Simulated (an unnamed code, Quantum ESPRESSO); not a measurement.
# Charging Pb(111), 5 layers, part 3 of 6

How does the Fermi level of Pb(111), 5 layers move as charge is added against a counter-electrode?

Quantum ESPRESSO 7.5; plane-wave DFT, PBEsol, GBRV ultrasoft pseudopotentials; geometry by the unnamed code with PAW datasets.

So far. Step 3 (Ground state: charge -0.0318 e): Gauss's law asks for a slope of 180.95 q/A = -0.542 eV/Å in the gap; the run gives -0.541. Step 4 (Self-consistent run: charge -0.0159 e): The electrode's potential over the Fermi level goes from 1.131 to 2.446 eV, the far face's from 3.826 to 3.809 eV.

## Step 5: Self-consistent run

The input, q2.in:

```
&control
  prefix = 'q2'
  outdir = './out'
  pseudo_dir = './pseudo'
  calculation = 'scf'
  tprnfor = .true.
/
&system
  ibrav = 0
  nat = 5
  ntyp = 1
  ecutwfc = 40
  ecutrho = 200
  occupations = 'smearing'
  smearing = 'mv'
  degauss = 0.02
  assume_isolated = 'esm'
  esm_bc = 'bc3'
  tot_charge = 0.0
/
&electrons
  conv_thr = 1e-08
  mixing_beta = 0.4
  electron_maxstep = 120
  mixing_mode = 'local-TF'
  startingpot = 'file'
/
ATOMIC_SPECIES
  Pb  207.2000  pb_pbesol_v1.uspp.F.UPF
CELL_PARAMETERS angstrom
  3.50017856689006 0.00000000002887 0.00000000000000
  1.75008928342003 3.03124355672304 0.00000000000000
  0.00000000000000 0.00000000000000 26.43153533000000
ATOMIC_POSITIONS crystal
  Pb  0.666666666667 0.666666666667 -0.200258185004
  Pb  0.000000000000 0.000000000000 -0.092134165904
  Pb  0.333333333333 0.333333333333 0.015989853296
  Pb  0.666666666667 0.666666666667 0.130911164946
  Pb  0.000000000000 -0.000000000000 0.238091779894
K_POINTS automatic
  12 12 1 0 0 0
```

Run with:

```console
> cp -r out/q1.save out/q2.save
> OMP_NUM_THREADS=1 mpirun -n 4 pw.x -nk 4 -in q2.in > q2.out
```

The log of the run:

```text
[banner, memory and clock lines left out]
Program PWSCF v.7.5 starts
[...]
Message from routine setup:
[...]
number of electrons       =        70.00
     number of Kohn-Sham states=           42
     kinetic-energy cutoff     =      40.0000  Ry
     charge density cutoff     =     200.0000  Ry
[...]
number of k points=    19  Marzari-Vanderbilt smearing, width (Ry)=  0.0200
[...]
Dense  grid:    90351 G-vectors     FFT dimensions: (  30,  30, 225)
[...]
The initial density is read from file :
[...]
negative rho (up, down):  9.111E-02 0.000E+00
     Starting wfcs are   45 randomized atomic wfcs
[...]
negative rho (up, down):  9.061E-02 0.000E+00
[...]
estimated scf accuracy    <       1.37388469 Ry
[...]
negative rho (up, down):  9.015E-02 0.000E+00
[...]
estimated scf accuracy    <       0.60920006 Ry
[...]
negative rho (up, down):  8.884E-02 0.000E+00
[...]
estimated scf accuracy    <       0.01724442 Ry
[...]
negative rho (up, down):  8.842E-02 0.000E+00
[...]
estimated scf accuracy    <       0.01445156 Ry
[...]
negative rho (up, down):  8.846E-02 0.000E+00
[...]
estimated scf accuracy    <       0.00138280 Ry
[...]
negative rho (up, down):  8.845E-02 0.000E+00
[...]
estimated scf accuracy    <       0.00158527 Ry
[...]
negative rho (up, down):  8.839E-02 0.000E+00
[...]
estimated scf accuracy    <       0.00175598 Ry
[...]
negative rho (up, down):  8.830E-02 0.000E+00
[...]
estimated scf accuracy    <       0.00212211 Ry
[...]
negative rho (up, down):  8.838E-02 0.000E+00
[...]
estimated scf accuracy    <       0.01001871 Ry
[...]
negative rho (up, down):  8.929E-02 0.000E+00
[...]
estimated scf accuracy    <       0.00574263 Ry
[...]
negative rho (up, down):  8.984E-02 0.000E+00
[...]
estimated scf accuracy    <       0.00414093 Ry
[...]
negative rho (up, down):  9.106E-02 0.000E+00
[...]
estimated scf accuracy    <       0.01271753 Ry
[...]
negative rho (up, down):  9.282E-02 0.000E+00
[...]
estimated scf accuracy    <       0.02875099 Ry
[...]
negative rho (up, down):  8.807E-02 0.000E+00
[...]
estimated scf accuracy    <       0.07497830 Ry
[...]
negative rho (up, down):  8.813E-02 0.000E+00
[...]
estimated scf accuracy    <       0.00031243 Ry
[...]
negative rho (up, down):  8.894E-02 0.000E+00
[...]
estimated scf accuracy    <       0.00016907 Ry
[...]
negative rho (up, down):  9.002E-02 0.000E+00
[...]
estimated scf accuracy    <       0.00027170 Ry
[...]
negative rho (up, down):  9.037E-02 0.000E+00
[...]
estimated scf accuracy    <       0.00102901 Ry
[...]
negative rho (up, down):  9.088E-02 0.000E+00
[...]
estimated scf accuracy    <       0.00052283 Ry
[...]
negative rho (up, down):  9.088E-02 0.000E+00
[...]
estimated scf accuracy    <       0.00046004 Ry
[...]
negative rho (up, down):  9.090E-02 0.000E+00
[...]
estimated scf accuracy    <       0.00045449 Ry
[...]
negative rho (up, down):  9.046E-02 0.000E+00
[...]
estimated scf accuracy    <       0.00043654 Ry
[...]
negative rho (up, down):  9.072E-02 0.000E+00
[...]
estimated scf accuracy    <       0.00005784 Ry
[...]
negative rho (up, down):  9.101E-02 0.000E+00
[...]
estimated scf accuracy    <       0.00011032 Ry
[...]
negative rho (up, down):  9.107E-02 0.000E+00
[...]
estimated scf accuracy    <       0.00002671 Ry
[...]
negative rho (up, down):  9.108E-02 0.000E+00
[...]
estimated scf accuracy    <       0.00000598 Ry
[...]
negative rho (up, down):  9.116E-02 0.000E+00
[...]
estimated scf accuracy    <       0.00000137 Ry
[...]
negative rho (up, down):  9.119E-02 0.000E+00
[...]
estimated scf accuracy    <       0.00000083 Ry
[...]
negative rho (up, down):  9.119E-02 0.000E+00
[...]
estimated scf accuracy    <       0.00000039 Ry
[...]
negative rho (up, down):  9.119E-02 0.000E+00
[...]
estimated scf accuracy    <       0.00000016 Ry
[...]
negative rho (up, down):  9.121E-02 0.000E+00
[...]
estimated scf accuracy    <       0.00000006 Ry
[...]
negative rho (up, down):  9.123E-02 0.000E+00
[...]
estimated scf accuracy    <       0.00000002 Ry
[...]
negative rho (up, down):  9.125E-02 0.000E+00
[...]
the Fermi energy is    -3.8073 ev
!    total energy              =    -819.40526025 Ry
     estimated scf accuracy    <          8.7E-09 Ry
     smearing contrib. (-TS)   =      -0.00111202 Ry
     internal energy E=F+TS    =    -819.40414824 Ry
[...]
one-electron contribution =  -63670.76150862 Ry
     hartree contribution      =   31850.40391520 Ry
     xc contribution           =    -315.11994021 Ry
     ewald contribution        =   31316.07338540 Ry
     convergence has been achieved in  33 iterations
     negative rho (up, down):  9.125E-02 0.000E+00
[...]
Total force =     0.014655     Total SCF correction =     0.000799
[...]
```

This step gave:

- Fermi energy: -3.807 eV
- vacuum line at the lower end of the cell, over the Fermi level: 3.794 eV
- slope of the potential above: 1.06e-4 eV/Å
- vacuum line at the upper end of the cell, over the Fermi level: 3.807 eV

The run needed 33 iterations to bring the estimated error under 1e-08 Ry.

The electrode's potential over the Fermi level goes from 2.446 to 3.807 eV, the far face's from 3.809 to 3.794 eV.

## Step 6: SCF with pw.x: charge 0.0159 e

q3.in, as its differences from the input of step 5:

```diff
@@ -1,3 +1,3 @@
 &control
-  prefix = 'q2'
+  prefix = 'q3'
   outdir = './out'
@@ -18,3 +18,3 @@
   esm_bc = 'bc3'
-  tot_charge = 0.0
+  tot_charge = 0.0159
 /
```

Run with:

```console
> cp -r out/q2.save out/q3.save
> OMP_NUM_THREADS=1 mpirun -n 4 pw.x -nk 4 -in q3.in > q3.out
```

The log of the run:

```text
[banner, memory and clock lines left out]
Program PWSCF v.7.5 starts
[...]
Message from routine setup:
[...]
number of electrons       =        69.98
     number of Kohn-Sham states=           42
     kinetic-energy cutoff     =      40.0000  Ry
     charge density cutoff     =     200.0000  Ry
[...]
number of k points=    19  Marzari-Vanderbilt smearing, width (Ry)=  0.0200
[...]
Dense  grid:    90351 G-vectors     FFT dimensions: (  30,  30, 225)
[...]
The initial density is read from file :
[...]
negative rho (up, down):  9.123E-02 0.000E+00
     Starting wfcs are   45 randomized atomic wfcs
[...]
negative rho (up, down):  9.066E-02 0.000E+00
[...]
estimated scf accuracy    <       1.36305277 Ry
[...]
negative rho (up, down):  9.019E-02 0.000E+00
[...]
estimated scf accuracy    <       0.60450665 Ry
[...]
negative rho (up, down):  8.893E-02 0.000E+00
[...]
estimated scf accuracy    <       0.01600492 Ry
[...]
negative rho (up, down):  8.860E-02 0.000E+00
[...]
estimated scf accuracy    <       0.01632903 Ry
[...]
negative rho (up, down):  8.848E-02 0.000E+00
[...]
estimated scf accuracy    <       0.00226605 Ry
[...]
negative rho (up, down):  8.832E-02 0.000E+00
[...]
estimated scf accuracy    <       0.00176184 Ry
[...]
negative rho (up, down):  8.826E-02 0.000E+00
[...]
estimated scf accuracy    <       0.00098399 Ry
[...]
negative rho (up, down):  8.833E-02 0.000E+00
[...]
estimated scf accuracy    <       0.00058581 Ry
[...]
negative rho (up, down):  8.845E-02 0.000E+00
[...]
estimated scf accuracy    <       0.00034426 Ry
[...]
negative rho (up, down):  8.880E-02 0.000E+00
[...]
estimated scf accuracy    <       0.00029614 Ry
[...]
negative rho (up, down):  9.180E-02 0.000E+00
[...]
estimated scf accuracy    <       0.00036788 Ry
[...]
negative rho (up, down):  9.158E-02 0.000E+00
[...]
estimated scf accuracy    <       0.00008154 Ry
[...]
negative rho (up, down):  9.156E-02 0.000E+00
[...]
estimated scf accuracy    <       0.00014361 Ry
[...]
negative rho (up, down):  9.099E-02 0.000E+00
[...]
estimated scf accuracy    <       0.00011569 Ry
[...]
negative rho (up, down):  9.122E-02 0.000E+00
[...]
estimated scf accuracy    <       0.00027607 Ry
[...]
negative rho (up, down):  9.065E-02 0.000E+00
[...]
estimated scf accuracy    <       0.00084795 Ry
[...]
negative rho (up, down):  9.086E-02 0.000E+00
[...]
estimated scf accuracy    <       0.00016546 Ry
[...]
negative rho (up, down):  9.083E-02 0.000E+00
[...]
estimated scf accuracy    <       0.00007901 Ry
[...]
negative rho (up, down):  9.095E-02 0.000E+00
[...]
estimated scf accuracy    <       0.00003880 Ry
[...]
negative rho (up, down):  9.097E-02 0.000E+00
[...]
estimated scf accuracy    <       0.00000216 Ry
[...]
negative rho (up, down):  9.101E-02 0.000E+00
[...]
estimated scf accuracy    <       0.00000140 Ry
[...]
negative rho (up, down):  9.104E-02 0.000E+00
[...]
estimated scf accuracy    <       0.00000309 Ry
[...]
negative rho (up, down):  9.116E-02 0.000E+00
[...]
estimated scf accuracy    <       0.00000299 Ry
[...]
negative rho (up, down):  9.128E-02 0.000E+00
[...]
estimated scf accuracy    <       0.00000122 Ry
[...]
negative rho (up, down):  9.132E-02 0.000E+00
[...]
estimated scf accuracy    <       0.00000015 Ry
[...]
negative rho (up, down):  9.132E-02 0.000E+00
[...]
estimated scf accuracy    <       0.00000014 Ry
[...]
negative rho (up, down):  9.134E-02 0.000E+00
[...]
estimated scf accuracy    <       0.00000011 Ry
[...]
negative rho (up, down):  9.134E-02 0.000E+00
[...]
estimated scf accuracy    <       0.00000009 Ry
[...]
negative rho (up, down):  9.135E-02 0.000E+00
[...]
estimated scf accuracy    <       0.00000007 Ry
[...]
negative rho (up, down):  9.135E-02 0.000E+00
[...]
estimated scf accuracy    <       0.00000005 Ry
[...]
negative rho (up, down):  9.133E-02 0.000E+00
[...]
estimated scf accuracy    <       0.00000002 Ry
[...]
negative rho (up, down):  9.133E-02 0.000E+00
[...]
the Fermi energy is    -5.1996 ev
!    total energy              =    -819.39993637 Ry
     estimated scf accuracy    <          7.6E-09 Ry
     smearing contrib. (-TS)   =      -0.00112644 Ry
     internal energy E=F+TS    =    -819.39880992 Ry
[...]
one-electron contribution =  -63663.58710641 Ry
     hartree contribution      =   31843.22888843 Ry
     xc contribution           =    -315.11397733 Ry
     ewald contribution        =   31316.07338540 Ry
     convergence has been achieved in  32 iterations
     negative rho (up, down):  9.133E-02 0.000E+00
[...]
Total force =     0.014799     Total SCF correction =     0.000671
[...]
```

Numbers from this step:

```
Fermi energy                                                   : -5.200 eV
vacuum line at the lower end of the cell, over the Fermi level : 3.783 eV
slope of the potential above                                   : 0.2710 eV/Å
vacuum line at the upper end of the cell, over the Fermi level : 5.200 eV
```

The electrode's potential over the Fermi level goes from 3.807 to 5.200 eV, the far face's from 3.794 to 3.783 eV.

## Step 7: SCF with pw.x: charge 0.0318 e

q4.in, as its differences from the input of step 6:

```diff
@@ -1,3 +1,3 @@
 &control
-  prefix = 'q3'
+  prefix = 'q4'
   outdir = './out'
@@ -18,3 +18,3 @@
   esm_bc = 'bc3'
-  tot_charge = 0.0159
+  tot_charge = 0.0318
 /
```

Run with:

```console
> cp -r out/q3.save out/q4.save
> OMP_NUM_THREADS=1 mpirun -n 4 pw.x -nk 4 -in q4.in > q4.out
```

The log of the run:

```text
[banner, memory and clock lines left out]
Program PWSCF v.7.5 starts
[...]
Message from routine setup:
[...]
number of electrons       =        69.97
     number of Kohn-Sham states=           42
     kinetic-energy cutoff     =      40.0000  Ry
     charge density cutoff     =     200.0000  Ry
[...]
number of k points=    19  Marzari-Vanderbilt smearing, width (Ry)=  0.0200
[...]
Dense  grid:    90351 G-vectors     FFT dimensions: (  30,  30, 225)
[...]
The initial density is read from file :
[...]
negative rho (up, down):  9.131E-02 0.000E+00
     Starting wfcs are   45 randomized atomic wfcs
[...]
negative rho (up, down):  9.071E-02 0.000E+00
[...]
estimated scf accuracy    <       1.35154079 Ry
[...]
negative rho (up, down):  9.022E-02 0.000E+00
[...]
estimated scf accuracy    <       0.60341034 Ry
[...]
negative rho (up, down):  8.893E-02 0.000E+00
[...]
estimated scf accuracy    <       0.01577653 Ry
[...]
negative rho (up, down):  8.860E-02 0.000E+00
[...]
estimated scf accuracy    <       0.01609248 Ry
[...]
negative rho (up, down):  8.848E-02 0.000E+00
[...]
estimated scf accuracy    <       0.00194621 Ry
[...]
negative rho (up, down):  8.834E-02 0.000E+00
[...]
estimated scf accuracy    <       0.00146868 Ry
[...]
negative rho (up, down):  8.836E-02 0.000E+00
[...]
estimated scf accuracy    <       0.00096848 Ry
[...]
negative rho (up, down):  8.841E-02 0.000E+00
[...]
estimated scf accuracy    <       0.00052536 Ry
[...]
negative rho (up, down):  8.842E-02 0.000E+00
[...]
estimated scf accuracy    <       0.00032331 Ry
[...]
negative rho (up, down):  8.861E-02 0.000E+00
[...]
estimated scf accuracy    <       0.00032297 Ry
[...]
negative rho (up, down):  8.913E-02 0.000E+00
[...]
estimated scf accuracy    <       0.00043910 Ry
[...]
negative rho (up, down):  8.879E-02 0.000E+00
[...]
estimated scf accuracy    <       0.00010959 Ry
[...]
negative rho (up, down):  8.880E-02 0.000E+00
[...]
estimated scf accuracy    <       0.00008403 Ry
[...]
negative rho (up, down):  8.858E-02 0.000E+00
[...]
estimated scf accuracy    <       0.00011847 Ry
[...]
negative rho (up, down):  8.839E-02 0.000E+00
[...]
estimated scf accuracy    <       0.00019290 Ry
[...]
negative rho (up, down):  8.777E-02 0.000E+00
[...]
estimated scf accuracy    <       0.00027400 Ry
[...]
negative rho (up, down):  8.756E-02 0.000E+00
[...]
estimated scf accuracy    <       0.00046130 Ry
[...]
negative rho (up, down):  9.100E-02 0.000E+00
[...]
estimated scf accuracy    <       0.00050187 Ry
[...]
negative rho (up, down):  9.102E-02 0.000E+00
[...]
estimated scf accuracy    <       0.00003211 Ry
[...]
negative rho (up, down):  9.112E-02 0.000E+00
[...]
estimated scf accuracy    <       0.00000588 Ry
[...]
negative rho (up, down):  9.114E-02 0.000E+00
[...]
estimated scf accuracy    <       0.00000355 Ry
[...]
negative rho (up, down):  9.128E-02 0.000E+00
[...]
estimated scf accuracy    <       0.00000217 Ry
[...]
negative rho (up, down):  9.130E-02 0.000E+00
[...]
estimated scf accuracy    <       0.00000084 Ry
[...]
negative rho (up, down):  9.134E-02 0.000E+00
[...]
estimated scf accuracy    <       0.00000050 Ry
[...]
negative rho (up, down):  9.131E-02 0.000E+00
[...]
estimated scf accuracy    <       0.00000033 Ry
[...]
negative rho (up, down):  9.137E-02 0.000E+00
[...]
estimated scf accuracy    <       0.00000007 Ry
[...]
negative rho (up, down):  9.137E-02 0.000E+00
[...]
estimated scf accuracy    <       0.00000003 Ry
[...]
negative rho (up, down):  9.138E-02 0.000E+00
[...]
estimated scf accuracy    <       0.00000003 Ry
[...]
negative rho (up, down):  9.139E-02 0.000E+00
[...]
estimated scf accuracy    <       0.00000001 Ry
[...]
negative rho (up, down):  9.140E-02 0.000E+00
[...]
the Fermi energy is    -6.6176 ev
!    total energy              =    -819.39301380 Ry
     estimated scf accuracy    <          4.1E-09 Ry
     smearing contrib. (-TS)   =      -0.00112998 Ry
     internal energy E=F+TS    =    -819.39188382 Ry
[...]
one-electron contribution =  -63656.30145766 Ry
     hartree contribution      =   31835.94405085 Ry
     xc contribution           =    -315.10786241 Ry
     ewald contribution        =   31316.07338540 Ry
     convergence has been achieved in  30 iterations
     negative rho (up, down):  9.140E-02 0.000E+00
[...]
Total force =     0.014871     Total SCF correction =     0.000423
[...]
```

This step gave:

| Item | Value |
| --- | --- |
| Fermi energy | -6.618 eV |
| vacuum line at the lower end of the cell, over the Fermi level | 3.776 eV |
| slope of the potential above | 0.5419 eV/Å |
| vacuum line at the upper end of the cell, over the Fermi level | 6.618 eV |

The electrode's potential over the Fermi level goes from 5.200 to 6.618 eV, the far face's from 3.783 to 3.776 eV.

(Part 3 of 6 ends here.)

[Logs are printed without paths, hosts, clocks, repeated set-up lines and the standing remarks that a program may print on its own settings, such as how far it seeks lower states.]

[Hosts, paths, dates, database ids (printed as entryN), source tags and the programs' standing remarks are cut or masked in the printed files.]

[Maps of the electrostatic potential energy from the unnamed code leave out the sawtooth potential of an applied field or a dipole correction, so their vacuum need not be flat; planar profiles and work functions include it.]
